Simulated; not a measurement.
Computed results, one entry a study.

```xyz
2
Lattice="0.000 3.272 3.272 3.272 0.000 3.272 3.272 3.272 0.000" Properties=species:S:1:pos:R:3 pbc="T T T" subject="LaP (model cell, started as zinc blende): the cell at rest" method="DFT PBEsol, scalar-relativistic, plane waves, norm-conserving pseudopotentials" program="unnamed code" settings_of_one_run="cutoff 1496.63 eV, 8×8×8 k-mesh, fixed occupations" cost="3 runs, 28 s in all on 4 threads of Arm Neoverse V2, shared host (the runs of this entry)" notes="The structure was built from a prototype and need not be the compound’s stable phase. Spin-orbit coupling is left out, which can matter for the heavy elements here. The starting cell was built on a prototype and not taken from a measurement, so the phase need not exist." space_group_after_relaxation_within_0p01_a="F-43m" lattice_constant_a="6.543 Å" lattice_constant_b="6.543 Å" lattice_constant_c="6.543 Å" volume_per_atom="35.0 Å³" gap_on_the_k_mesh="1.41 eV"
La    0.000    0.000    0.000
P     1.636    1.636    1.636
```

[Logs are printed without paths, hosts, clocks, repeated set-up lines and the standing remarks that a program may print on its own settings, such as how far it seeks lower states.]

[Hosts, paths, dates, database ids (printed as entryN), source tags and the programs' standing remarks are cut or masked in the printed files.]
